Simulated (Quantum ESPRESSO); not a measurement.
## PbF2 (Fluorocronite): zone-centre phonons

Aim: the zone-centre modes of PbF2 (Fluorocronite).

Method: DFT PBE, scalar-relativistic, plane waves, GBRV ultrasoft pseudopotentials, in Quantum ESPRESSO 7.5.

This is a report of a sequence of runs, with most program output left out.

The database entry behind the starting cell differs from later determinations by our own check (0.1 to 0.3 % short, probably kX units), so it need not match the best structure at ambient conditions.

**1. The structure**

The structure is cubic, space group Fm-3m (No. 225). The conventional cell has a = 5.927 Å, b = 5.927 Å, c = 5.927 Å, α = 90.00°, β = 90.00°, γ = 90.00°. Nearest to Pb lie 8 F at 2.57 Å. Nearest to F lie 4 Pb at 2.57 Å. Farther neighbours and most contacts between anions are not listed.

**2. A probe with smearing**

Before anything dear is run, a loose run with smearing shows whether this is a metal and how far the cell is from rest.

probe.in reads:

```
 &control
    calculation='scf',
    prefix='x',
    outdir='./tmp',
    pseudo_dir='./pseudo',
    tprnfor=.true.,
    tstress=.true.,
    verbosity='high',
 /
 &system
    ibrav=0,
    nat=3,
    ntyp=2,
    ecutwfc=55.0,
    ecutrho=440.0,
    occupations='smearing',
    smearing='gaussian',
    degauss=0.01,
 /
 &electrons
    conv_thr=1.0d-07,
    mixing_beta=0.7,
    electron_maxstep=100,
 /
ATOMIC_SPECIES
 Pb    207.2000  Pb.upf
 F      18.9984  F.upf
CELL_PARAMETERS angstrom
    -2.963660000    0.000000000    2.963660000
     0.000000000    2.963660000    2.963660000
    -2.963660000    2.963660000    0.000000000
ATOMIC_POSITIONS crystal
 Pb     0.000000000   0.000000000   0.000000000
 F      0.750000000   0.750000000   0.750000000
 F      0.250000000   0.250000000   0.250000000
K_POINTS automatic
 6 6 6 0 0 0
```

The run is started by

```
$ OMP_NUM_THREADS=1 mpirun -n 4 pw.x -nk 4 -in probe.in > probe.out
```

Elapsed: 4.7 s, on 4 MPI ranks of Arm Neoverse V2, shared host; 18 s of CPU time.

This step gave:

```
volume per atom   : 17.35 Å³
pressure          : 2.499 GPa
gap on the k-mesh : 4.444 eV
```

A gap of 4.4 eV opens on this mesh, so the crystal is taken as an insulator; the start stands at 2.5 GPa.

**3. Relaxation**

The relaxation runs at a cutoff a fifth above that of the response, since stress converges more slowly with the basis than frequencies do. Forces and stress are brought to rest with tight thresholds.

relax.in reads:

```
 &control
    calculation='vc-relax',
    prefix='x',
    outdir='./tmp',
    pseudo_dir='./pseudo',
    tprnfor=.true.,
    tstress=.true.,
    forc_conv_thr=2.0d-05,
    etot_conv_thr=1.0d-07,
    nstep=40,
 /
 &system
    ibrav=0,
    nat=3,
    ntyp=2,
    ecutwfc=66,
    ecutrho=528.0,
    occupations='fixed',
    nbnd=16,
 /
 &electrons
    conv_thr=1.0d-11,
    mixing_beta=0.7,
    electron_maxstep=100,
 /
 &ions
 /
 &cell
    press_conv_thr=0.2,
 /
ATOMIC_SPECIES
 Pb    207.2000  Pb.upf
 F      18.9984  F.upf
CELL_PARAMETERS angstrom
    -2.963660000    0.000000000    2.963660000
     0.000000000    2.963660000    2.963660000
    -2.963660000    2.963660000    0.000000000
ATOMIC_POSITIONS crystal
 Pb     0.000000000   0.000000000   0.000000000
 F      0.750000000   0.750000000   0.750000000
 F      0.250000000   0.250000000   0.250000000
K_POINTS automatic
 6 6 6 0 0 0
```

The run is started by

```
$ OMP_NUM_THREADS=1 mpirun -n 4 pw.x -nk 4 -in relax.in > relax.out
```

Run time: 42 s. Hardware: 4 MPI ranks.

The steps of the relaxation:

| step | energy less that of the first step (eV) | largest force (eV/Å) | pressure (GPa) | volume (Å³) |
| --- | --- | --- | --- | --- |
| 1 | 0.0000 | 0.0000 | 2.43 | 52.06 |
| 2 | -0.0079 | 0.0000 | 1.49 | 52.71 |
| 3 | -0.0124 | 0.0000 | 0.53 | 53.43 |
| 4 | -0.0131 | 0.0000 | 0.02 | 53.83 |
| 5 | -0.0131 | 0.0000 | 0.00 | 53.84 |
| 6 | -0.0136 | 0.0000 | -0.01 | 53.84 |

| conventional cell, symmetrised | before | after | change |
| --- | --- | --- | --- |
| a (Å) | 5.927 | 5.994 | +1.1 % |
| b (Å) | 5.927 | 5.994 | +1.1 % |
| c (Å) | 5.927 | 5.994 | +1.1 % |
| volume (Å³/atom) | 17.35 | 17.95 | +3.4 % |

Final coordinates:

```
CELL_PARAMETERS angstrom
-2.99708 0.00000 2.99708
0.00000 2.99708 2.99708
-2.99708 2.99708 0.00000
ATOMIC_POSITIONS crystal
Pb 0.00000 0.00000 0.00000
F 0.75000 0.75000 0.75000
F 0.25000 0.25000 0.25000
```

The last row of the table of steps is pw.x's closing run on a basis chosen anew for the final cell, so its energy can jump.

This step gave:

| Property | Result |
| --- | --- |
| volume per atom | 17.95 Å³ |
| pressure | -0.005 GPa |
| gap on the k-mesh | 4.433 eV |

The volume changes by +3.4 % from the cell with which this run began.

**4. Self-consistent run for the response**

The response is built on this ground state, so it is converged far tighter than an energy would need. With a gap, occupations are fixed, which also allows the response to an electric field.

scf.in reads:

```
 &control
    calculation='scf',
    prefix='x',
    outdir='./tmp',
    pseudo_dir='./pseudo',
    tprnfor=.true.,
    tstress=.true.,
 /
 &system
    ibrav=0,
    nat=3,
    ntyp=2,
    ecutwfc=55.0,
    ecutrho=440.0,
    occupations='fixed',
    nbnd=16,
 /
 &electrons
    conv_thr=1.0d-12,
    mixing_beta=0.7,
    electron_maxstep=100,
 /
ATOMIC_SPECIES
 Pb    207.2000  Pb.upf
 F      18.9984  F.upf
CELL_PARAMETERS angstrom
    -2.997081940    0.000000000    2.997081940
     0.000000000    2.997081940    2.997081940
    -2.997081940    2.997081940    0.000000000
ATOMIC_POSITIONS crystal
 Pb     0.000000000   0.000000000   0.000000000
 F      0.750000000   0.750000000   0.750000000
 F      0.250000000   0.250000000   0.250000000
K_POINTS automatic
 8 8 8 0 0 0
```

The run is started by

```
$ OMP_NUM_THREADS=1 mpirun -n 4 pw.x -nk 4 -in scf.in > scf.out
```

Elapsed: 11 s, on 4 MPI ranks; 45 s of CPU time.

Read from the output:

```
pressure          : 0.02700 GPa
gap on the k-mesh : 4.424 eV
```

The cell stands at 0.027 GPa, close enough for phonons.

**5. Linear response at Γ**

At q = 0 one unit cell holds all displacements; symmetry groups them into irreducible representations that are solved one by one. The response to a field gives ε∞ and the Born charges, which polar modes need.

ph.in reads:

```
phonons
 &inputph
    prefix='x',
    outdir='./tmp',
    fildyn='g.dyn',
    tr2_ph=1.0d-18,
    epsil=.true.,
 /
0.000000000000 0.000000000000 0.000000000000
```

The run is started by

```
$ OMP_NUM_THREADS=1 mpirun -n 4 ph.x -nk 4 -in ph.in > ph.out
```

Elapsed: 3.4 min, on 4 MPI ranks; 14 min of CPU time.

Numbers from this step:

| Property | Result |
| --- | --- |
| miss of the charge sum rule | 0.001600 e |
| largest acoustic frequency at the zone centre before the sum rule | 1.27 cm⁻¹ |
| highest optical zone-centre mode (no LO-TO term) | 237.1 cm⁻¹ |
| lowest optical zone-centre mode | 93.78 cm⁻¹ |
| mean high-frequency dielectric constant | 3.284 |
| largest Born charge in size (third of the trace) | 3.163 e |

Born charge (rows field, columns displacement), before the sum rule (e), principal values of the symmetric part by kind of site:

| atom | atoms with these values | low | middle | high | mean |
| --- | --- | --- | --- | --- | --- |
| Pb1 | 1 | 3.16 | 3.16 | 3.16 | 3.16 |
| F2 | 2 | -1.58 | -1.58 | -1.58 | -1.58 |

In full for Pb1:

```
3.16 0.00 0.00
0.00 3.16 0.00
0.00 0.00 3.16
```

High-frequency dielectric tensor:

```
3.28 0.00 0.00
0.00 3.28 0.00
0.00 0.00 3.28
```

The acoustic modes at Γ come out as far as 1.3 cm⁻¹ from zero, where they should vanish, a small numerical error; the Born charges miss their sum rule by 0.0016 e, which is good.

**6. Modes with the sum rule**

A rigid shift of the crystal must cost nothing, but grids and finite bases break this; the acoustic sum rule is imposed before the matrix is diagonalised again. With Born charges the intensities follow, and the static dielectric tensor.

dynmat.in reads:

```
 &input
    fildyn='g.dyn',
    asr='simple',
    fileig='dynmat.eig',
    lperm=.true.,
 /
```

The run is started by

```
$ dynmat.x -in dynmat.in > dynmat.out
```

Elapsed: 0.45 s, on 1 thread.

Read from the output:

```yaml
lowest_optical_zone_centre_mode: 93.76 cm⁻¹
mean_static_dielectric_constant: 35.68
```

Unit eigenvectors of the mass-weighted matrix after the sum rule; no LO-TO term. The modes at Γ (shares of kinetic energy by element, %):

| mode | frequency (cm⁻¹) | symmetry | Pb % | F % |
| --- | --- | --- | --- | --- |
| 1 | 0.0 | acoustic | 85 | 15 |
| 2 | 0.0 | acoustic | 85 | 15 |
| 3 | 0.0 | acoustic | 85 | 15 |
| 4 | 93.8 | T1u | 15 | 85 |
| 5 | 93.8 | T1u | 15 | 85 |
| 6 | 93.8 | T1u | 15 | 85 |
| 7 | 237.1 | T2g | 0 | 100 |
| 8 | 237.1 | T2g | 0 | 100 |
| 9 | 237.1 | T2g | 0 | 100 |

Displacements in mode 4 (93.8 cm⁻¹), the largest set to 1:
```
Pb1  0.01 -0.04 -0.18
F2  -0.05  0.24  1.00
F3  -0.05  0.24  1.00
```

Displacements in mode 9 (237.1 cm⁻¹), the largest set to 1:
```
Pb1  0.00  0.00  0.00
F2   0.00  0.00  1.00
F3   0.00  0.00 -1.00
```

Degenerate modes summed, no LO-TO term. Lines of the infrared spectrum (strongest = 100):

| position (cm⁻¹) | lines merged | label | IR intensity, relative |
| --- | --- | --- | --- |
| 94 | 3 | T1u | 100 |
| 237 | 3 | T2g | 0.0 |

Static dielectric tensor (ions relaxed, fixed cell):

```
35.68  0.00  0.00
 0.00 35.68  0.00
 0.00  0.00 35.68
```

The rule moves no optical mode by more than 0.1 cm⁻¹.

**7. A frozen mode**

The atoms are moved along one mode, by 0.015 Å at most in any Cartesian component, and the restoring forces give its frequency without the response code: a check of the response kernel of this functional.

frozen.in, as its differences from scf.in of step 4:

```diff
@@ -6,3 +6,2 @@
     tprnfor=.true.,
-    tstress=.true.,
  /
@@ -18,3 +17,3 @@
  &electrons
-    conv_thr=1.0d-12,
+    conv_thr=1.0d-11,
     mixing_beta=0.7,
@@ -31,4 +30,4 @@
  Pb     0.000000000   0.000000000   0.000000000
- F      0.750000000   0.750000000   0.750000000
- F      0.250000000   0.250000000   0.250000000
+ F      0.752502434   0.752502434   0.747497566
+ F      0.247497566   0.247497566   0.252502434
 K_POINTS automatic
```

The run is started by

```
$ OMP_NUM_THREADS=1 mpirun -n 4 pw.x -nk 4 -in frozen.in > frozen.out
```

Wall time 25 s (4 MPI ranks).

Numbers from this step:

```yaml
gap_on_the_k_mesh: 4.409 eV
frequency_from_the_forces: 237.2 cm⁻¹
frequency_from_linear_response: 237.1 cm⁻¹
```

The forces give 237.2 cm⁻¹ against 237.1 cm⁻¹ from linear response after the sum rule.

**8. A frozen mode**

Changes to frozen.in since step 7:

```diff
@@ -29,5 +29,5 @@
 ATOMIC_POSITIONS crystal
- Pb     0.000000000   0.000000000   0.000000000
- F      0.752502434   0.752502434   0.747497566
- F      0.247497566   0.247497566   0.252502434
+ Pb    -0.000369327  -0.000548525   0.000325368
+ F      0.752014164   0.752990704   0.748225410
+ F      0.252014164   0.252990704   0.248225410
 K_POINTS automatic
```

Run time: 55 s. Hardware: 4 MPI ranks; 3.7 min of CPU time.

This step gave:

| Property | Result |
| --- | --- |
| gap on the k-mesh | 4.424 eV |
| frequency from the forces | 93.9 cm⁻¹ |
| frequency from linear response | 93.8 cm⁻¹ |

The forces give 93.9 cm⁻¹ against 93.8 cm⁻¹ from linear response after the sum rule.

**9. The LO-TO splitting (1 0 0)**

A longitudinal polar mode sets up a macroscopic field that stiffens it; the term hangs on the direction from which q goes to zero.

dynmat.in reads:

```
 &input
    fildyn='g.dyn',
    asr='simple',
    fileig='dynmat.eig',
    q(1)=1.0,
    q(2)=0.0,
    q(3)=0.0,
 /
```

The run is started by

```
$ dynmat.x -in dynmat.in > dynmat.out
```

Elapsed: 0.45 s, on 1 thread.

This step gave:

```yaml
highest_mode_moved_by_the_lo_to_term: 309.1 cm⁻¹
```

Zone-centre frequencies as printed; negative means imaginary. Modes:

| mode | frequency (cm⁻¹) |
| --- | --- |
| 1 | 0 |
| 2 | 0 |
| 3 | 0 |
| 4 | 93.76 |
| 5 | 93.76 |
| 6 | 237.1 |
| 7 | 237.1 |
| 8 | 237.1 |
| 9 | 309.1 |

The field moves one mode, from 94 to 309 cm⁻¹; the others stay.

**10. Self-consistent run for the response, volume × 0.94**

Bonds stiffen under compression, so frequencies follow the volume; the atoms are not relaxed anew.

Changes to scf.in since step 4:

```diff
@@ -26,5 +26,5 @@
 CELL_PARAMETERS angstrom
-    -2.997081940    0.000000000    2.997081940
-     0.000000000    2.997081940    2.997081940
-    -2.997081940    2.997081940    0.000000000
+    -2.935899835    0.000000000    2.935899835
+     0.000000000    2.935899835    2.935899835
+    -2.935899835    2.935899835    0.000000000
 ATOMIC_POSITIONS crystal
```

The run is started by

```
$ OMP_NUM_THREADS=1 mpirun -n 4 pw.x -nk 4 -in scf.in > scf.out
```

Wall time 12 s (4 MPI ranks).

This step gave:

- volume per atom: 16.87 Å³
- pressure: 4.82 GPa
- gap on the k-mesh: 4.414 eV

**11. Linear response at Γ, volume × 0.94**

It starts from a fresh copy of the ground state of step 10.

Changes to ph.in since step 5:

```diff
@@ -4,3 +4,3 @@
     outdir='./tmp',
-    fildyn='g.dyn',
+    fildyn='s.dyn',
     tr2_ph=1.0d-18,
```

The run is started by

```
$ OMP_NUM_THREADS=1 mpirun -n 4 ph.x -nk 4 -in ph.in > ph.out
```

It took 3.3 min on 4 MPI ranks; 13 min of CPU time.

This step gave:

```
miss of the charge sum rule                                       : 0.001490 e
largest acoustic frequency at the zone centre before the sum rule : 1.15 cm⁻¹
highest optical zone-centre mode (no LO-TO term)                  : 263.5 cm⁻¹
lowest optical zone-centre mode                                   : 130.2 cm⁻¹
mean high-frequency dielectric constant                           : 3.348
largest Born charge in size (third of the trace)                  : 3.214 e
```

Born charge (rows field, columns displacement), before the sum rule (e), principal values of the symmetric part by kind of site:

| atom | atoms with these values | low | middle | high | mean |
| --- | --- | --- | --- | --- | --- |
| Pb1 | 1 | 3.21 | 3.21 | 3.21 | 3.21 |
| F2 | 2 | -1.61 | -1.61 | -1.61 | -1.61 |

In full for F2:

```
-1.61  0.00  0.00
 0.00 -1.61  0.00
 0.00  0.00 -1.61
```

High-frequency dielectric tensor:

```
3.35 0.00 0.00
0.00 3.35 0.00
0.00 0.00 3.35
```

The highest optical mode without the LO-TO term lies at 263.5 cm⁻¹, and the lowest at 130.2 cm⁻¹.

**12. Self-consistent run for the response, volume × 0.97**

Changes to scf.in since step 10:

```diff
@@ -26,5 +26,5 @@
 CELL_PARAMETERS angstrom
-    -2.935899835    0.000000000    2.935899835
-     0.000000000    2.935899835    2.935899835
-    -2.935899835    2.935899835    0.000000000
+    -2.966806315    0.000000000    2.966806315
+     0.000000000    2.966806315    2.966806315
+    -2.966806315    2.966806315    0.000000000
 ATOMIC_POSITIONS crystal
```

The run is started by

```
$ OMP_NUM_THREADS=1 mpirun -n 4 pw.x -nk 4 -in scf.in > scf.out
```

Wall time 13 s (4 MPI ranks).

This step gave:

- volume per atom: 17.41 Å³
- pressure: 2.217 GPa
- gap on the k-mesh: 4.422 eV

**13. Zone-centre response, volume × 0.97**

It starts from a fresh copy of the ground state of step 12.

ph.in is that of step 11.

The run is started by

```
$ OMP_NUM_THREADS=1 mpirun -n 4 ph.x -nk 4 -in ph.in > ph.out
```

Elapsed: 3.3 min, on 4 MPI ranks.

Read from the output:

* miss of the charge sum rule: 0.001530 e
* largest acoustic frequency at the zone centre before the sum rule: 1.12 cm⁻¹
* highest optical zone-centre mode (no LO-TO term): 250.0 cm⁻¹
* lowest optical zone-centre mode: 112.3 cm⁻¹
* mean high-frequency dielectric constant: 3.314
* largest Born charge in size (third of the trace): 3.188 e

Born charge (rows field, columns displacement), before the sum rule (e), principal values of the symmetric part by kind of site:

| atom | atoms with these values | low | middle | high | mean |
| --- | --- | --- | --- | --- | --- |
| Pb1 | 1 | 3.19 | 3.19 | 3.19 | 3.19 |
| F2 | 2 | -1.59 | -1.59 | -1.59 | -1.59 |

In full for F2:

```
-1.59  0.00  0.00
 0.00 -1.59  0.00
 0.00  0.00 -1.59
```

The highest optical mode without the LO-TO term lies at 250.0 cm⁻¹, -13.6 from the run before, and the lowest at 112.3 cm⁻¹.

(Part 1 of 2 ends here.)

[Host names and launcher messages were left out of these logs when they were recorded.]

[Logs are printed without paths, hosts, clocks, repeated set-up lines and the standing remarks that a program may print on its own settings, such as how far it seeks lower states.]

[Hosts, paths, dates, database ids (printed as entryN), source tags and the programs' standing remarks are cut or masked in the printed files.]
